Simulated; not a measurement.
# WSSe/WSSe/WSSe (multilayer of trigonal-prismatic sheets): band gap by G0W0 on LDA, part 3 of 3

How far does one-shot GW move the LDA gap of WSSe/WSSe/WSSe (multilayer of trigonal-prismatic sheets)?

LDA, then G0W0 on it, plane waves, PAW. Known limits of the many-body steps: finite bands, screening cutoff and k mesh; no spin-orbit coupling in G0W0; screening cutoff under 40 eV in some runs.

So far. Step 3 (Bands along the symmetry lines): Over mesh and path the gap is 0.427 eV, from k = Γ to k = (0.167, 0.167, 0.000). The least direct gap found is 0.683 eV, at k = (0.333, 0.333, 0.000). The program's warnings for this run: xc potential rough in thin density. Step 4 (The quasiparticle correction): Over 11 of 12 irreducible mesh points the G0W0 gap is 1.036 eV, from k = Γ to k = (0.111, 0.222, 0.000). The LDA gap of this run on the mesh is 0.516 eV.

In doubt: masses and optical values from hybrid runs of this build are listed as unsure (in some of the runs), which bears on the screening that GW takes from such a start.

### 5. Spin-orbit coupling in LDA

This run has two-component orbitals with spin-orbit coupling.

This step: DFT, LDA with spin-orbit coupling, plane waves, PAW; PAW set soft_1.

input.yaml reads:

```yaml
crystal:
  lattice:
    - [3.1867613034, 0.0, 0.0]
    - [-1.5933806517, 2.7598162445, 0.0]
    - [0.0, 0.0, 54.6]
  atoms:
    - { symbol: W, position: [0.3333333333, 0.6666666667, 0.3873155061] }
    - { symbol: S, position: [0.6666666667, 0.3333333333, 0.415326609] }
    - { symbol: Se, position: [0.6666666667, 0.3333333333, 0.3562229381] }
    - { symbol: W, position: [0.6666666667, 0.3333333333, 0.5015781352] }
    - { symbol: S, position: [0.3333333333, 0.6666666667, 0.5295834703] }
    - { symbol: Se, position: [0.3333333333, 0.6666666667, 0.4704310147] }
    - { symbol: W, position: [0.3333333333, 0.6666666667, 0.6158240096] }
    - { symbol: S, position: [0.6666666667, 0.3333333333, 0.6437770619] }
    - { symbol: Se, position: [0.6666666667, 0.3333333333, 0.5846717375] }
  periodic: [true, true, false]
kpoints:
  mp_grid: { grid: [9, 9, 1] }
  band_path:
    path:
      - [0.0, 0.0, 0.0]
      - [0.5, 0.0, 0.0]
      - [0.3333333333, 0.3333333333, 0.0]
      - [0.1666666667, 0.1666666667, 0.0]
    npoints: 1
hamiltonian:
  xc: lda
  pseudopotentials: { kind: paw_fr, paw: { folder: soft_1 }, xc_functional: pbe }
scf:
  occupations: { method: fermi_dirac, width: 0.02 }
  n_extra_bands: 14
magnetization:
  noncollinear: true
  spin_orbit: true
output:
  eigenvalues: true
  forces: true
  stress: true
  write_density: true
  write_potential: true
  elf: true
  volumetric_format: npy
```

Run with:

```bash
$ dft run input.yaml --threads 3 --pin off --max-ram 92160MiB --backend cuda --events-out ev --progress --plain --runs-dir out --devices 1 --max-vram 13GiB
```

Numbers of over 12 decimals in the logs are rounded to 6 here.

What it wrote:

```text
[...]
GPUs: using 1 of 1 available (devices: 1).
[...]
non-collinear run that drives no moment, with spin-orbit: no starting moment large enough to seed its density (crystal.atoms[].spin), no starting occupations that ask for one, no magnetisation constraint and no magnetic field, so the semilocal B_xc is pinned to zero
[...]
GPU FFT provider: cuFFT
GPU libraries: cuBLAS 13.8.2, cuFFT 12.4.0, cuSOLVER 12.3.4
Crystal: 9 atoms, lattice volume = 480.200 Å³
Basis set: ecut = 420 eV, 9471 PW (Γ)
Bands: 122, of which v1, the nominal top of the filled ones, is band 108 counted from 1 (107 counted from 0)
Symmetry: 6 space group operations + 6 with time reversal
[...]
k-points: 12 of 81 (time reversal used)
Projection manifold: j_resolved (fully-relativistic pseudo-atomic orbitals)
[...]
GPU buffer pool allocated for 216000 grid points (all kernels)
[...]
SCF iter   1: F=—  HF=-49229.882849 eV  |F-HF|=—  |Δ(HF+E_count)|=         —  Δρ=2.35e-2  dr2=4.52e0  dr2_m=0.00e0 (ungated)  ethr=3.10e-3  |M|=0.00e0 ∫|m|=0.00e0 μB  |m|>n=0.0e0 m-floor=0.0e0 τ_xc=0.0e0  β_m=0.30  ⟨swp⟩=11.9  Hψ=10130  notcnv=0
[...]
spin=Noncollinear: Resta preconditioning applied to the charge; magnetization (m_x, m_y, m_z) channels mix plain (no charge-response kernel on spin).
[...]
site 7: m = (+0.0000, +0.0000, +0.0000) μB, |m| = 0.0000 μB  (R = 0.99 Å)
  site 8: m = (+0.0000, +0.0000, +0.0000) μB, |m| = 0.0000 μB  (R = 1.03 Å)
Free energy (F): -49228.553077 eV
[...]
Internal energy: -49228.553073 eV  (E = F + TS)
E sigma→0 (E₀):  -49228.553075 eV
Entropy (-TS):   -0.000004 eV (-0.000 meV/atom)
Fermi energy:    -4.707489 eV
[...]
--- Forces (eV/Å), atoms counted from 1 ---
  atom   1  W     -0.00000000     0.00000000     0.00729236
  atom   2  S      0.00000000    -0.00000000     0.00415126
  atom   3  Se     0.00000000     0.00000000    -0.00997334
  atom   4  W      0.00000000     0.00000000     0.00740430
  atom   5  S      0.00000000     0.00000000     0.00354674
  atom   6  Se     0.00000000     0.00000000    -0.01097193
  atom   7  W      0.00000000     0.00000000     0.00839879
  atom   8  S      0.00000000     0.00000000     0.00197672
  atom   9  Se     0.00000000     0.00000000    -0.01121146
  max |Σ_I F_I| component: 6.13e-4 eV/Å
--- 2D stress c σ (N/m, compression-positive) ---
       -0.069154       0.000000       0.000000
        0.000000      -0.069154       0.000000
        0.000000       0.000000       0.000000
  P = ½ c Tr σ = -0.0692 N/m
--- Band table (eV; the first three rows and the last of 12) ---
  k-point 0: bands = [... 104 lower, -5.4811, -5.4811, -4.8944, -4.8944, -3.2845, -3.2845, -3.1814, -3.1814, ... 10 higher]
  k-point 1: bands = [... 104 lower, -5.6377, -5.5961, -5.1504, -5.1253, -3.6490, -3.5885, -3.3853, -3.2845, ... 10 higher]
  k-point 2: bands = [... 104 lower, -6.2552, -6.2337, -5.7431, -5.7077, -4.2827, -4.1119, -3.6127, -3.6026, ... 10 higher]
  k-point 11: bands = [... 104 lower, -5.8920, -5.5038, -5.2746, -4.8658, -4.4486, -4.4058, -3.8570, -3.8021, ... 10 higher]
  ° read free of the cell's end (the report's vacuum.weakly_bound_levels)
[key lines of the parts left out:]
SCF converged after 17 iterations
Magnetization: |M| = 0.0000 μB,  M = (+0.0000, +0.0000, +0.0000) μB
```

It took 18 s on 1 × NVIDIA H100 80GB HBM3 (shared by 6 runs) with 3 threads of AMD EPYC 7R13 (Zen 3), shared host; peak memory 1.7 GiB.

Numbers from this step:

```
gap                             : 0.2661 eV
valence top at                  : K
conduction bottom at            : k = (0.167, 0.167, 0.000)
least direct gap                : 0.4172 eV
cell height                     : 54.6 Å
thickness between outer atoms   : 15.70 Å
ionisation potential (top face) : 5.825 eV
electron affinity (top face)    : 5.559 eV
```

Over mesh and listed points the gap is 0.266 eV, from k = (0.333, 0.333, 0.000) to k = (0.167, 0.167, 0.000). The least direct gap found is 0.417 eV, at k = (0.333, 0.333, 0.000). LDA+SOC against LDA: 0.266 − 0.427 = −0.161 eV. Mesh, set of files and cutoff are the same, but the valence top lies at another k point, so this need not be the shift of one pair of states. The spin-orbit run sees mesh and listed points alone, so its gap is an upper bound: the coupling can move an edge off these points, the more so as this crystal has no centre of inversion, and the change over the zone, its sign included where it is small, is not known. The program's warnings for this run: xc potential rough in thin density.

### 6. Side by side

Each gap is the least one over the points named; times are wall times on shared hosts, not benchmarks. A G0W0 time includes the run's own self-consistent start. Runs with listed points see these and the mesh alone, so an edge that moves elsewhere is missed. Rows marked * are further runs, not shown as steps, whose inputs differ from the G0W0 step on the same start in the columns given; solver thresholds can differ too.

```
    level   mesh       files, cutoff  bands summed, screening                            points  gap (eV)            valence top      conduction bottom  least direct gap (eV)     time
      LDA  9×9×1  soft_1 PAW, 420 eV                        -                     mesh and path     0.427                      Γ  (0.167, 0.167, 0.000)                  0.683     11 s
  LDA+SOC  9×9×1  soft_1 PAW, 420 eV                        -            mesh and listed points     0.266  (0.333, 0.333, 0.000)  (0.167, 0.167, 0.000)                  0.417     18 s
G0W0@LDA*  9×9×1  soft_1 PAW, 420 eV               309, 38 eV  11 of 12 irreducible mesh points     0.987                      Γ  (0.111, 0.222, 0.000)                  1.311     79 s
 G0W0@LDA  9×9×1  soft_1 PAW, 420 eV               692, 70 eV  11 of 12 irreducible mesh points     1.036                      Γ  (0.111, 0.222, 0.000)                  1.293  2.9 min
```

### 7. Summary of results

```json
{
  "LDA gap over mesh and path": "0.427 eV, from k = Γ to k = (0.167, 0.167, 0.000)",
  "G0W0@LDA gap over 11 of 12 irreducible mesh points": "1.036 eV, from k = Γ to k = (0.111, 0.222, 0.000)",
  "LDA+SOC gap over mesh and listed points": "0.266 eV",
  "GW settings": "9×9×1 mesh, 638 empty bands, screening to 70 eV, PAW set soft_1 files",
  "known limits": "finite bands, screening cutoff and k mesh; no spin-orbit coupling in G0W0; screening cutoff under 40 eV in some runs"
}
```

Over 11 of 12 irreducible mesh points the G0W0 gap is 1.036 eV, from k = Γ to k = (0.111, 0.222, 0.000). The LDA gap of this run on the mesh is 0.516 eV. The two states that bound the G0W0 gap lie that far apart at the start, so the correction of the gap is 1.036 − 0.516 = +0.520 eV. The valence state moves by −4.753 − (−4.942) = +0.189 eV and the conduction state by −3.717 − (−4.426) = +0.709 eV, on the run's own scale; with 309 bands the edge states move by +0.531 and +1.002 eV, so the split between the edges depends on the bands and cutoff. Over mesh and path, LDA puts the conduction bottom at k = (0.167, 0.167, 0.000), where no G0W0 correction was computed. The G0W0 gap over the whole zone is therefore not known from this run; at its settings it can only be equal to or under the 1.036 eV found, and no correction is carried over from another point. For the start itself the gap is 0.427 eV over mesh and path and 0.516 eV on the mesh of the G0W0 run. From 309 bands and 38 eV to 692 bands and 70 eV the gap moves by 1.036 − 0.987 = +0.049 eV; bands and screening cutoff rise together, so their parts are not told apart. Two runs can't test a law of convergence, so the limit is not known. G0W0 on other starts in this series, not shown as steps and not all at these settings: 1.123 eV on HSE06 (9×9×1, soft_1 PAW, 350 bands, 42 eV). LDA+SOC against LDA: 0.266 − 0.427 = −0.161 eV. Mesh, set of files and cutoff are the same, but the valence top lies at another k point, so this need not be the shift of one pair of states. The spin-orbit run sees mesh and listed points alone, so its gap is an upper bound: the coupling can move an edge off these points, the more so as this crystal has no centre of inversion, and the change over the zone, its sign included where it is small, is not known. What spin-orbit coupling does to the G0W0 levels was not computed, so no sum with the G0W0 gap is formed. For the G0W0 step: the program's warnings for this run: eigensolver not converged; metallic iterate. For the further run with 309 bands on the 9×9×1 mesh, the program warns: metallic iterate. The G0W0 runs are scalar-relativistic. No pair of G0W0 runs that differ in the mesh alone is shown (9×9×1 is a supercell whose nearest images lie 29 Å apart), so the error from the mesh is not known here. G0W0 is shown with one set of atomic data (soft_1 PAW), so the error from the files is not known here. A screening cutoff under 40 eV is crude: G0W0@LDA with 309 bands at 38 eV.

[Paths, hosts, dates, memory and timing lines, banners, echoed tables and standing remarks are left out of the program output.]

[Logs are printed without paths, hosts, clocks, repeated set-up lines and the standing remarks that a program may print on its own settings, such as how far it seeks lower states.]

[Runs of the session that timed out or met a known fault of the program may be left out.]

[Cells called generated may have been cut or substituted from an entry of the Crystallography Open Database or the Materials Project.]

[Hosts, paths, dates, database ids (printed as entryN), source tags and the programs' standing remarks are cut or masked in the printed files.]
